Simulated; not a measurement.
# Na on a SiC sheet in every 18 sites: bands and core levels, part 4 of 5

Wanted: the XPS lines and the band structure of Na on a SiC sheet in every 18 sites.

DFT, r2SCAN, plane-wave PAW, default files, scalar-relativistic (the session's first sound run).

So far, gap on the path (eV): step 2 (the plain sheet) 2.83.

In doubt: the core-hole state may not be the lowest (step 5), which bears on core levels.

**4. Bands, DOS and potential (continued)**

Maxima picked by a test of local sharpness, so broad peaks and shoulders can be missing; peaks within 0.45 eV of a curve's cut are left out. Valence peaks, by row:

| photon energy (eV) | binding energy (eV) | height (% of the maximum within 13 eV) | main shell | its share (%) |
| --- | --- | --- | --- | --- |
| 21.2 | 9.6 | 37.64 | C 2p | 94.6 |
| 21.2 | 5.05 | 100 | C 2p | 96.85 |
| 21.2 | 3 | 72.17 | C 2p | 98.31 |
| 21.2 | 0.45 | 9.714 | C 2p | 85.61 |
| 40.8 | 27.4 | 21.54 | Na 2p | 98.91 |
| 40.8 | 13.75 | 28.64 | C 2s | 71.68 |
| 40.8 | 9.6 | 41.65 | C 2p | 80 |
| 40.8 | 5.05 | 100 | C 2p | 90.39 |
| 40.8 | 3.05 | 69.85 | C 2p | 94.52 |
| 40.8 | 0.45 | 11.46 | C 2p | 67.76 |
| 100 | 27.4 | 171.9 | Na 2p | 99.74 |
| 100 | 13.75 | 71.52 | C 2s | 71.69 |
| 100 | 9.55 | 49.29 | C 2p | 48.96 |
| 100 | 5.1 | 100 | C 2p | 65.38 |
| 100 | 3.05 | 62.11 | C 2p | 77.19 |
| 100 | 0.45 | 17.47 | Si 3p | 40.51 |
| 1487 | 27.4 | 81.25 | Na 2p | 98.96 |
| 1487 | 13.85 | 129.2 | C 2s | 60.68 |
| 1487 | 9.6 | 100 | Si 3s | 81.02 |
| 1487 | 7.35 | 51.25 | Si 3s | 53.17 |
| 1487 | 5.75 | 59.86 | Si 3p | 44.74 |
| 1487 | 5.25 | 59.15 | Si 3p | 53.51 |
| 1487 | 0.45 | 24.42 | Si 3p | 32.76 |
| 5415 | 27.4 | 21.95 | Na 2p | 96.87 |
| 5415 | 14.05 | 95.52 | C 2s | 48.29 |
| 5415 | 9.65 | 100 | Si 3s | 91.37 |
| 5415 | 6.5 | 37.94 | Si 3s | 69.44 |
| 5415 | 5.8 | 37 | Si 3s | 59.61 |
| 5415 | 0.45 | 17.34 | Na 3s | 38.55 |

From the Fermi level. Table of planar mean, electrostatic potential by z:

z (Å), planar mean, electrostatic potential (eV) and a bar from the least value:
```
        0        2.5 #############################
        1        3.1 ##############################
        2        3.1 ##############################
        3        3.1 ##############################
        4        3.1 ##############################
        5        2.9 ##############################
        6       -0.5 ##########################
        7      -22.2 
        8       -0.9 #########################
        9        1.7 ############################
       10        1.5 ############################
       11        1.9 #############################
       12        2.0 #############################
       13        2.1 #############################
       14        2.1 #############################
       15        2.1 #############################
       16        2.4 #############################
```

The intensity has structure finer than the step of the table below, so its rows give means over 2 eV, whole bins alone (the curve runs from -29.4 to 1.43 eV). Peaks (eV: height): Si K-beta -13.8: 39.4, -5.1: 99.9; Si K-beta, E along x -13.8: 58.5, -5.2: 83.0; Si K-beta, E along y -13.8: 58.6, -5.2: 83.7; Si K-beta, E along z -4.6: 138, -0.5: 38.9; Si L2,3 -15.6: 61.1, -9.7: 99.8.

Shapes are the site's partial DOS without matrix elements, which overweights lines from ligand s bands. Table of intensity by emission energy less the core level's binding energy, zero at the Fermi level; means over each step; 7 of 9 lines; values in % of the unpolarised maximum:

| emission energy less the core level's binding energy (eV) | Si K-beta | Si K-beta, E along x | Si K-beta, E along y | Si K-beta, E along z | Si L2,3 | C K | C K, E along x |
| --- | --- | --- | --- | --- | --- | --- | --- |
| -28 | 0.376 | 0.461 | 0.469 | 0.197 | 0.409 | 0.110 | 0.132 |
| -26 | 0.473 | 0.602 | 0.608 | 0.210 | 0.555 | 0.135 | 0.165 |
| -24 | 0.633 | 0.835 | 0.837 | 0.226 | 0.812 | 0.170 | 0.212 |
| -22 | 0.944 | 1.28 | 1.28 | 0.276 | 1.34 | 0.228 | 0.290 |
| -20 | 1.64 | 2.28 | 2.28 | 0.358 | 2.75 | 0.335 | 0.436 |
| -18 | 4.04 | 5.79 | 5.80 | 0.513 | 10.4 | 0.626 | 0.849 |
| -16 | 16.5 | 24.3 | 24.3 | 0.873 | 51.7 | 2.18 | 3.13 |
| -14 | 34.9 | 51.8 | 51.9 | 1.18 | 45.3 | 3.47 | 5.01 |
| -12 | 14.6 | 21.1 | 21.1 | 1.62 | 14.0 | 3.58 | 5.07 |
| -10 | 16.6 | 23.3 | 23.4 | 3.22 | 66.5 | 25.6 | 37.6 |
| -8 | 29.8 | 39.5 | 39.7 | 10.3 | 42.5 | 32.2 | 46.4 |
| -6 | 75.0 | 69.4 | 69.7 | 85.8 | 23.8 | 68.0 | 78.4 |
| -4 | 73.9 | 44.5 | 44.4 | 133 | 6.54 | 84.5 | 66.2 |
| -2 | 18.4 | 5.79 | 5.74 | 43.5 | 1.34 | 29.3 | 5.26 |
| 0 | 7.50 | 2.32 | 2.31 | 17.9 | 1.83 | 3.16 | 1.57 |

Window up to 3.8 eV. Shell moments, by row:

| element | shell | occupied states an atom | centre of occupied part (eV) | rms width of occupied part (eV) | centre up to the window's top (eV) | rms width up to the window's top (eV) |
| --- | --- | --- | --- | --- | --- | --- |
| Si | 3s | 0.8901 | -11.55 | 3.585 | -7.427 | 7.127 |
| Si | 3p | 1.994 | -7.576 | 4.178 | -3.913 | 5.677 |
| C | 2s | 1.17 | -13.45 | 2.767 | -10.67 | 6.574 |
| C | 2p | 3.894 | -5.739 | 2.543 | -4.867 | 3.483 |
| Na | 3s | 0.4241 | -2.282 | 4.165 | 0.1444 | 2.441 |
| Na | 2p | 5.992 | -27.4 | 0.1101 | -27.4 | 0.1101 |
| Na | 3p* | 0.8569 | -4.538 | 2.385 | 2.381 | 1.817 |

Broadened DOS, unweighted empty DOS against E, zero at the Fermi level; read off at these points:

| E (eV) | broadened DOS, unweighted empty DOS (states/eV/cell) |
| --- | --- |
| -0.93 | 0 |
| -0.72 | 0 |
| -0.53 | 4.4e-4 |
| -0.33 | 0.0102 |
| -0.12 | 0.125 |
| -0.03 | 0.345 |
| 0.07 | 0.815 |
| 0.28 | 2.92 |
| 0.47 | 6.07 |
| 0.68 | 8.03 |
| 0.78 | 8.16 |
| 0.88 | 7.88 |
| 1.07 | 7.10 |
| 1.18 | 6.94 |
| 1.38 | 7.30 |
| 1.57 | 8.15 |
| 1.77 | 9.08 |
| 1.98 | 10.3 |
| 2.17 | 11.9 |
| 2.38 | 13.6 |
| 2.58 | 14.7 |
| 2.77 | 14.9 |
| 2.98 | 14.8 |
| 3.17 | 14.4 |

The spectra weight each projected shell by its atomic cross section (Dirac–Hartree–Slater) and angular factor, for unpolarised light with the analyser at 54.7° from the beam. Broadening, on top of any smearing of the DOS itself: a Gaussian of 0.15 eV and a Lorentzian of 0.05 eV plus 0.08 times the binding energy (full widths), Fermi edge at 77 K. Each atom is damped by exp[−depth/(λ cos θ)], θ = 0° from the normal, λ from the universal curve. Curves are cut 10 eV under the photon energy, above any shell that the free atom's threshold puts out of reach, or at the lower edge of the window: 11.2 eV at 21.2 eV, 29.4 eV at 40.8 eV, 29.4 eV at 100 eV, 29.4 eV at 1486.7 eV and 29.4 eV at 5414.7 eV. A star in tables and legends marks shells that hold the states left over by the projection (1.1 % of the filled ones), a stand-in for orbitals that the files don't project on. Dipole terms alone, which is rough above 3 keV; no background, satellites or final-state effects.

Share of each shell in the spectrum's area (%), by photon energy:

| shell | 21.2 eV | 40.8 eV | 100 eV | 1486.7 eV | 5414.7 eV |
| --- | --- | --- | --- | --- | --- |
| Si 3s | 0.6 | 3.5 | 5.4 | 35.9 | 59.4 |
| Si 3p | 2.0 | 5.7 | 11.3 | 13.3 | 6.7 |
| C 2s | 0.9 | 13.3 | 17.3 | 27.7 | 25.1 |
| C 2p | 96.4 | 67.6 | 25.4 | 2.9 | 0.7 |
| Na 2p | 0.0 | 9.7 | 40.5 | 19.8 | 7.7 |

Cross sections used, in Mb an electron:

| shell | 21.2 eV | 40.8 eV | 100 eV | 1486.7 eV | 5414.7 eV |
| --- | --- | --- | --- | --- | --- |
| Si 3s | 0.13 | 0.19 | 0.076 | 5.3e-4 | 2.1e-5 |
| Si 3p | 0.15 | 0.14 | 0.070 | 8.8e-5 | 1.1e-6 |
| C 2s | 0.58 | 0.56 | 0.18 | 3.1e-4 | 6.8e-6 |
| C 2p | 2.7 | 0.84 | 0.079 | 9.8e-6 | 5.9e-8 |
| Na 2p | - | 0.74 | 0.79 | 4.4e-4 | 4.1e-6 |

States with weight above 0.08 nearest the zero at K of the zone, within the window kept, -9.9 to 4.1 eV (levels that the program groups as degenerate share a row):

| E (eV) | weight, total | spin |
| --- | --- | --- |
| -2.18 | 0.47 | down |
| -2.16 | 0.47 | up |
| -2.15 | 0.47 | down |
| -0.57 | 0.15 | up |
| 0.37 | 0.15 | down |
| 0.39 | 0.17 | up |
| 0.50 | 0.49 | up |
| 0.65 | 0.49 | down |
| 0.81 | 0.28 | down |
| 1.41 | 0.10 | up |

States with weight above 0.08 nearest the zero at M of the zone, within the window kept, -9.9 to 4.1 eV (levels that the program groups as degenerate share a row):

| E (eV) | weight, total | spin |
| --- | --- | --- |
| -0.42 | 0.17 | up |
| 0.52 | 0.56 | up |
| 0.53 | 0.66 | down |
| 0.71 | 0.22 | up |
| 0.79 | 0.27 | down |
| 2.01 | 0.10 | up |
| 2.09 | 0.23 | down |
| 2.12 | 0.74 | up |
| 2.21 | 0.66 | down |
| 2.35 | 0.11 | up |

The largest force component on a free atom is 0.008 eV/Å, so the atoms are at rest for these settings too. At the Fermi level the DOS is 0.00 states/eV a cell, a small value.

**5. Core holes**

XPS shifts tell sites apart. Each chosen atom gets a core hole in a self-consistent pass of its own.

Input file input.yaml:

```yaml
crystal:
  lattice:
    - [9.285, 0.0, 0.0]
    - [-4.6425, 8.0410458741, 0.0]
    - [0.0, 0.0, 16.1681957749]
  atoms:
    - { symbol: Na_h, position: [0.3241181732, -0.0169394974, 0.5862147092], spin: 0.3 }
    - { symbol: Si, position: [0.7777016877, 0.8900780941, 0.4275098911] }
    - { symbol: C_h, position: [0.5561565713, 0.4469687285, 0.4360404077] }
    - { symbol: C, position: [0.8887627814, 0.1122158189, 0.4298025279] }
    - { symbol: C, position: [0.8882708127, 0.7784394379, 0.427167598], spin: 0.3 }
    - { symbol: Si, position: [0.1109064066, 0.556481339, 0.4367613551] }
    - { symbol: C, position: [0.2222462118, 0.4458673521, 0.435391385] }
    - { symbol: C, position: [0.8889577607, 0.4458737774, 0.4353769721] }
    - { symbol: Si, position: [0.7772820363, 0.222998965, 0.4323854748] }
    - { symbol: Si_h, position: [0.4450183927, 0.5562653863, 0.4318445374] }
    - { symbol: Si, position: [0.7765921107, 0.5562739345, 0.4318564858] }
    - { symbol: C, position: [0.2231027014, 0.780910686, 0.4398944167], spin: 0.3 }
    - { symbol: Si_h, position: [0.1098211497, 0.8909080283, 0.4279458403], spin: 0.3 }
    - { symbol: Si, position: [0.4453928721, 0.2254371704, 0.4534160075] }
    - { symbol: Si_h, position: [0.1110259995, 0.2229929517, 0.4323917034] }
    - { symbol: C, position: [0.5555000967, 0.7784272214, 0.4272023258] }
    - { symbol: Si, position: [0.4464197489, 0.8909079433, 0.4280502156] }
    - { symbol: C, position: [0.5553118525, 0.1113934603, 0.436437529] }
    - { symbol: C_h, position: [0.2213943401, 0.1113863063, 0.4364335975], spin: 0.3 }
magnetization:
  spin_polarized: true
kpoints:
  mp_grid: { grid: [6, 6, 1] }
scf:
  occupations: { method: fermi_dirac, width: 0.03 }
  n_extra_bands: 15
hamiltonian:
  xc: r2scan
  pseudopotentials: { kind: paw }
output:
  forces: true
  write_potential: true
  volumetric_format: []
  core_levels:
    shells: { Si_h: "2p", C_h: "1s", Na_h: "1s" }
    counted_from: fermi_level
efield:
  axis: 3
  dipole_correction: true
```

The run is started by

```sh
> dft run input.yaml --threads 8 --pin off --max-ram 12288MiB --backend cpu --events-out ev --progress --plain --runs-dir out
```

Numbers of over 12 decimals in the logs are rounded to 6 here.

Log:

```text
[...]
Crystal: 19 atoms, lattice volume = 1207.135 Å³
Basis set: ecut = 500 eV, 30575 PW (Γ), exchange–correlation on 288×288×480 points (64 copies of the dense FFT grid, shifted against one another)
Bands: 56, of which v1, the nominal top of the filled ones, is band 41 counted from 1 (40 counted from 0)
Symmetry: 1 space group operations
k-points: 20 of 36 (time reversal used)
[...]
Starting moments: Σ|m| = 1.5 μB on 5 of 19 sites
[...]
SCF iter   1: F=—  HF=-9520.825719 eV  |F-HF|=—  |Δ(HF+E_count)|=         —  Δρ=3.40e-2 (↑3.20e-2 ↓3.40e-2)  dr2=7.81e1  dr2_τ=1.69e0  dr2_m=2.43e-1  M=0.490 μB ∫|m|=0.625 μB  β_m=0.30  ethr=3.10e-3  p=-0.000 e·Å  D=-4.61e-8 V/Å  ΔV_dip=0.00 eV  dr2_dipole=1.62e-1  V_vac-E_F(+/−)=5.37/5.37 eV  ⟨swp⟩=9.8  Hψ=12608  notcnv=0
[...]
SCF iter  19: F=-9499.680587 eV  HF=-9499.680588 eV  |F-HF|=8.26e-7  |Δ(HF+E_count)|=   1.80e-7  Δρ=2.04e-7 (↑2.04e-7 ↓1.12e-7)  dr2=3.32e-9  dr2_τ=6.62e-12  dr2_m=1.17e-10  M=1.000 μB ∫|m|=1.118 μB  ethr=5.54e-12  p=0.436 e·Å  D=6.54e-2 V/Å  ΔV_dip=-1.06 eV  dr2_dipole=7.78e-10  V_vac-E_F(+/−)=2.06/3.12 eV  ⟨swp⟩=17.3  Hψ=22058  notcnv=0
SCF 1 converged in 19 iterations: F = -9499.680587 eV  dr2 = 3.32e-9
[...]
── core hole 1/6: 1s of Na_h 0 ──
── 1s of Na_h 0: 1072.360 eV over the cell without the hole, in 25 iterations ──
── core hole 2/6: 1s of C_h 2 ──
── 1s of C_h 2: 283.434 eV over the cell without the hole, in 18 iterations ──
── core hole 3/6: 2p of Si_h 9 ──
── 2p of Si_h 9: 102.576 eV over the cell without the hole, in 15 iterations ──
── core hole 4/6: 2p of Si_h 12 ──
── 2p of Si_h 12: 102.521 eV over the cell without the hole, in 19 iterations ──
── core hole 5/6: 2p of Si_h 14 ──
── 2p of Si_h 14: 102.573 eV over the cell without the hole, in 15 iterations ──
── core hole 6/6: 1s of C_h 18 ──
── 1s of C_h 18: 283.487 eV over the cell without the hole, in 22 iterations ──
SCF converged after 19 iterations
[...]
Magnetization: 1.0000 μB (41.0000 up, 40.0000 down)
Absolute magnetization: 1.1210 μB (∫|ρ↑−ρ↓|, with the PAW one-centre terms)
[...]
Per-site moments (μB) at R_I (Å): [(0.063697, 1.184022), (0.00314027, 0.736974), (0.011805, 0.731710), (-0.00278848, 0.736974), (-0.00211904, 0.734914), (0.00210763, 0.736248), (0.00142842, 0.736264), (0.00143322, 0.736248), (0.00496045, 0.736760), (0.00334624, 0.731711), (0.00333908, 0.731710), (-0.00287356, 0.744710), (0.00699451, 0.733517), (0.044879, 0.743887), (0.00494332, 0.736773), (-0.00212613, 0.734953), (0.00693078, 0.733490), (0.017335, 0.733490), (0.017234, 0.733517)]
Free energy (F): -9499.680587 eV
[...]
Internal energy: -9499.680587 eV  (E = F + TS)
E sigma→0 (E₀):  -9499.680587 eV
Entropy (-TS):   -0.000000 eV (-0.000 meV/atom)
Fermi energy:    -0.249031 eV
Dipole field:    D = 0.065427 V/Å  (p = 0.436466 e·Å, saw-weighted, corrected)
Work function:   Φ+ = 2.0616 eV   Φ− = 3.1196 eV
[...]
--- Forces (eV/Å), atoms counted from 1 ---
  atom   1  Na_h    -0.00095681     0.00425535    -0.00130727
  atom   2  Si       0.00125787    -0.00009576     0.00096366
  atom   3  C_h     -0.00014210     0.00176765     0.00316720
  atom   4  C        0.00027616     0.00384964    -0.00288648
  atom   5  C        0.00226256    -0.00032044    -0.00363481
  atom   6  Si       0.00030020     0.00193065    -0.00583478
  atom   7  C       -0.00270106     0.00159342     0.00063682
  atom   8  C        0.00267456     0.00015021     0.00145765
  atom   9  Si      -0.00057245    -0.00477132     0.00382265
  atom  10  Si_h    -0.00359446    -0.00166849     0.00207395
  atom  11  Si       0.00232333     0.00061481    -0.00123708
  atom  12  C        0.00410564    -0.00457091     0.00072780
  atom  13  Si_h    -0.00291704     0.00661461     0.00829823
  atom  14  Si      -0.00545309    -0.00487682    -0.00494245
  atom  15  Si_h     0.00215522    -0.00476309     0.00346998
  atom  16  C       -0.00631840     0.00267608    -0.00256387
  atom  17  Si       0.00224485     0.00195090    -0.00076732
  atom  18  C        0.00279683    -0.00299460     0.00006668
  atom  19  C_h      0.00224442    -0.00134941    -0.00149945
  max |Σ_I F_I| component: 1.38e-5 eV/Å
--- Band table (eV; the first three rows and the last of 40) ---
  k-point 0 ↑: bands = [... 37 lower, -3.7498, -2.4337, -2.4048, -0.8153, 0.1448, 0.2518, 1.1654, 1.3124, ... 11 higher]
  k-point 1 ↑: bands = [... 37 lower, -3.8246, -2.5721, -2.5378, -0.7639, 0.1952, 0.3381, 1.0143, 1.2838, ... 11 higher]
  k-point 2 ↑: bands = [... 37 lower, -3.4027, -2.9095, -2.8743, -0.6864, 0.2699, 0.5582, 0.5864, 1.0604, ... 11 higher]
  k-point 19 ↓: bands = [... 37 lower, -3.2651, -3.2398, -3.0642, 0.2795, 0.5347, 0.9495, 1.0021, 1.0584, ... 11 higher]
--- Core levels from the Fermi level, as differences alone (as output.core_levels.counted_from types it, but the bands leave a gap at the count of the electrons, taken for an insulator's: a denser mesh tells a metal's; a hole's nearest image at 9.3 Å) ---
  atom         alike  shell      binding/eV   shift/eV difference/eV images/eV   SCF
  Na_h 0           1     1s               –     +0.000      1072.360         –    25
  C_h 2            1     1s               –     +0.000       283.434         –    18
  Si_h 9           1     2p               –     +0.000       102.576         –    15
  Si_h 12          1     2p               –     -0.055       102.521         –    19
  Si_h 14          1     2p               –     -0.003       102.573         –    15
  C_h 18           1     1s               –     +0.053       283.487         –    22
  the dataset of Na_h with a 1s hole: scattering error 0.043 eV (0.000 eV in the local channel); free atom: scalar-relativistic, large and small components
  the dataset of C_h with a 1s hole: scattering error 0.003 eV (0.001 eV in the local channel); free atom: scalar-relativistic, large and small components
  the dataset of Si_h with a 2p hole: scattering error 0.000 eV (0.000 eV in the local channel); free atom: scalar-relativistic, large and small components
  the two lines of Si_h's 2p: 2p1/2 +0.408 eV and 2p3/2 -0.204 eV off its levels, 1 : 2 in strength
  Na_h 0 1s: seeded_moment_not_kept, stability_check_not_made
  C_h 2 1s: seeded_moment_not_kept, stability_check_not_made
  Si_h 9 2p: stability_check_not_made
  Si_h 12 2p: stability_check_not_made
  Si_h 14 2p: stability_check_not_made
  C_h 18 1s: seeded_moment_not_kept, stability_check_not_made
```

It took 55 min on 8 threads of Arm Neoverse N1, shared host; peak memory 7.3 GiB.

Levels are total-energy differences with one electron taken from the core. The input sends the electron to the Fermi level, but the cell has a gap, so it lands in the lowest empty state and these are excitation energies. The hole's nearest image is 9.3 Å away.

| atom | region | shell | level (eV) | shift (eV) | potential at nucleus, shift (V) | j lines (eV) | doubts |
| --- | --- | --- | --- | --- | --- | --- | --- |
| Na1 | outermost added atom | 1s | 1072.36 | - | +0.00 | - | seeded moment not kept, stability check not made |
| C3 | 4.5 Å from Na1 | 1s | 283.43 | -0.05 | -0.19 | - | seeded moment not kept, stability check not made |
| Si10 | 5.3 Å from Na1 | 2p | 102.58 | +0.00 | -0.05 | 102.98 / 102.37 | stability check not made |
| Si13 | 3.1 Å from Na1 | 2p | 102.52 | -0.05 | -0.01 | 102.93 / 102.32 | stability check not made |
| Si15 | 4.4 Å from Na1 | 2p | 102.57 | +0.00 | +0.00 | 102.98 / 102.37 | stability check not made |
| C19 | 3.1 Å from Na1 | 1s | 283.49 | +0.00 | +0.00 | - | seeded moment not kept, stability check not made |

Levels of p, d and f shells are means over their two j lines, weighted by degeneracy; the splitting comes from the atom's own solve. Shifts count from the last listed atom of each element. A higher potential at the nucleus binds core electrons more tightly, so that column is a rough initial-state shift.

The C 1s lines of the listed atoms alone (other atoms of the cell aren't counted), as Gaussians 0.8 eV wide, no depth weighting. Intensity against C 1s level; read off at these points:

| C 1s level (eV) | intensity (%) |
| --- | --- |
| 282.00 | 0.0102 |
| 282.10 | 0.0345 |
| 282.20 | 0.107 |
| 282.30 | 0.303 |
| 282.40 | 0.788 |
| 282.50 | 1.88 |
| 282.60 | 4.12 |
| 282.70 | 8.28 |
| 282.80 | 15.3 |
| 282.90 | 25.8 |
| 283.00 | 40.1 |
| 283.10 | 57.1 |
| 283.20 | 74.6 |
| 283.30 | 89.5 |
| 283.40 | 98.4 |
| 283.47 | 100.0 |
| 283.50 | 99.3 |
| 283.60 | 92.0 |
| 283.70 | 78.2 |
| 283.80 | 60.9 |
| 283.90 | 43.6 |
| 284.00 | 28.6 |
| 284.10 | 17.2 |
| 284.20 | 9.51 |
| 284.30 | 4.82 |
| 284.40 | 2.24 |
| 284.50 | 0.955 |
| 284.60 | 0.374 |
| 284.70 | 0.134 |
| 284.80 | 0.0443 |
| 284.90 | 0.0134 |

The Si 2p lines of the listed atoms alone (other atoms of the cell aren't counted), as Gaussians 0.5 eV wide, no depth weighting. Table of intensity by Si 2p level; read off at these points:

| Si 2p level (eV) | intensity (%) |
| --- | --- |
| 101.40 | 0.00491 |
| 101.50 | 0.0356 |
| 101.60 | 0.204 |
| 101.70 | 0.949 |
| 101.80 | 3.53 |
| 101.90 | 10.6 |
| 102.00 | 25.5 |
| 102.10 | 49.4 |
| 102.20 | 76.9 |
| 102.30 | 96.6 |
| 102.35 | 100.0 |
| 102.40 | 98.3 |
| 102.50 | 82.9 |
| 102.60 | 62.4 |
| 102.70 | 49.6 |
| 102.80 | 48.0 |
| 102.90 | 51.1 |
| 103.00 | 49.9 |
| 103.10 | 40.8 |
| 103.20 | 27.1 |
| 103.30 | 14.5 |
| 103.40 | 6.25 |
| 103.50 | 2.16 |
| 103.60 | 0.601 |
| 103.70 | 0.133 |
| 103.80 | 0.0240 |
| 103.90 | 0.00342 |

The cell carries a net spin moment of 1.00 μB and an absolute one of 1.12 μB.

(Continued in part 5 of 5.)

[Logs are printed without paths, hosts, clocks, repeated set-up lines and the standing remarks that a program may print on its own settings, such as how far it seeks lower states.]

[Hosts, paths, dates, database ids (printed as entryN), source tags and the programs' standing remarks are cut or masked in the printed files.]

[Maps of the electrostatic potential energy from the program leave out the sawtooth potential of an applied field or a dipole correction, so their vacuum need not be flat; work functions include it.]
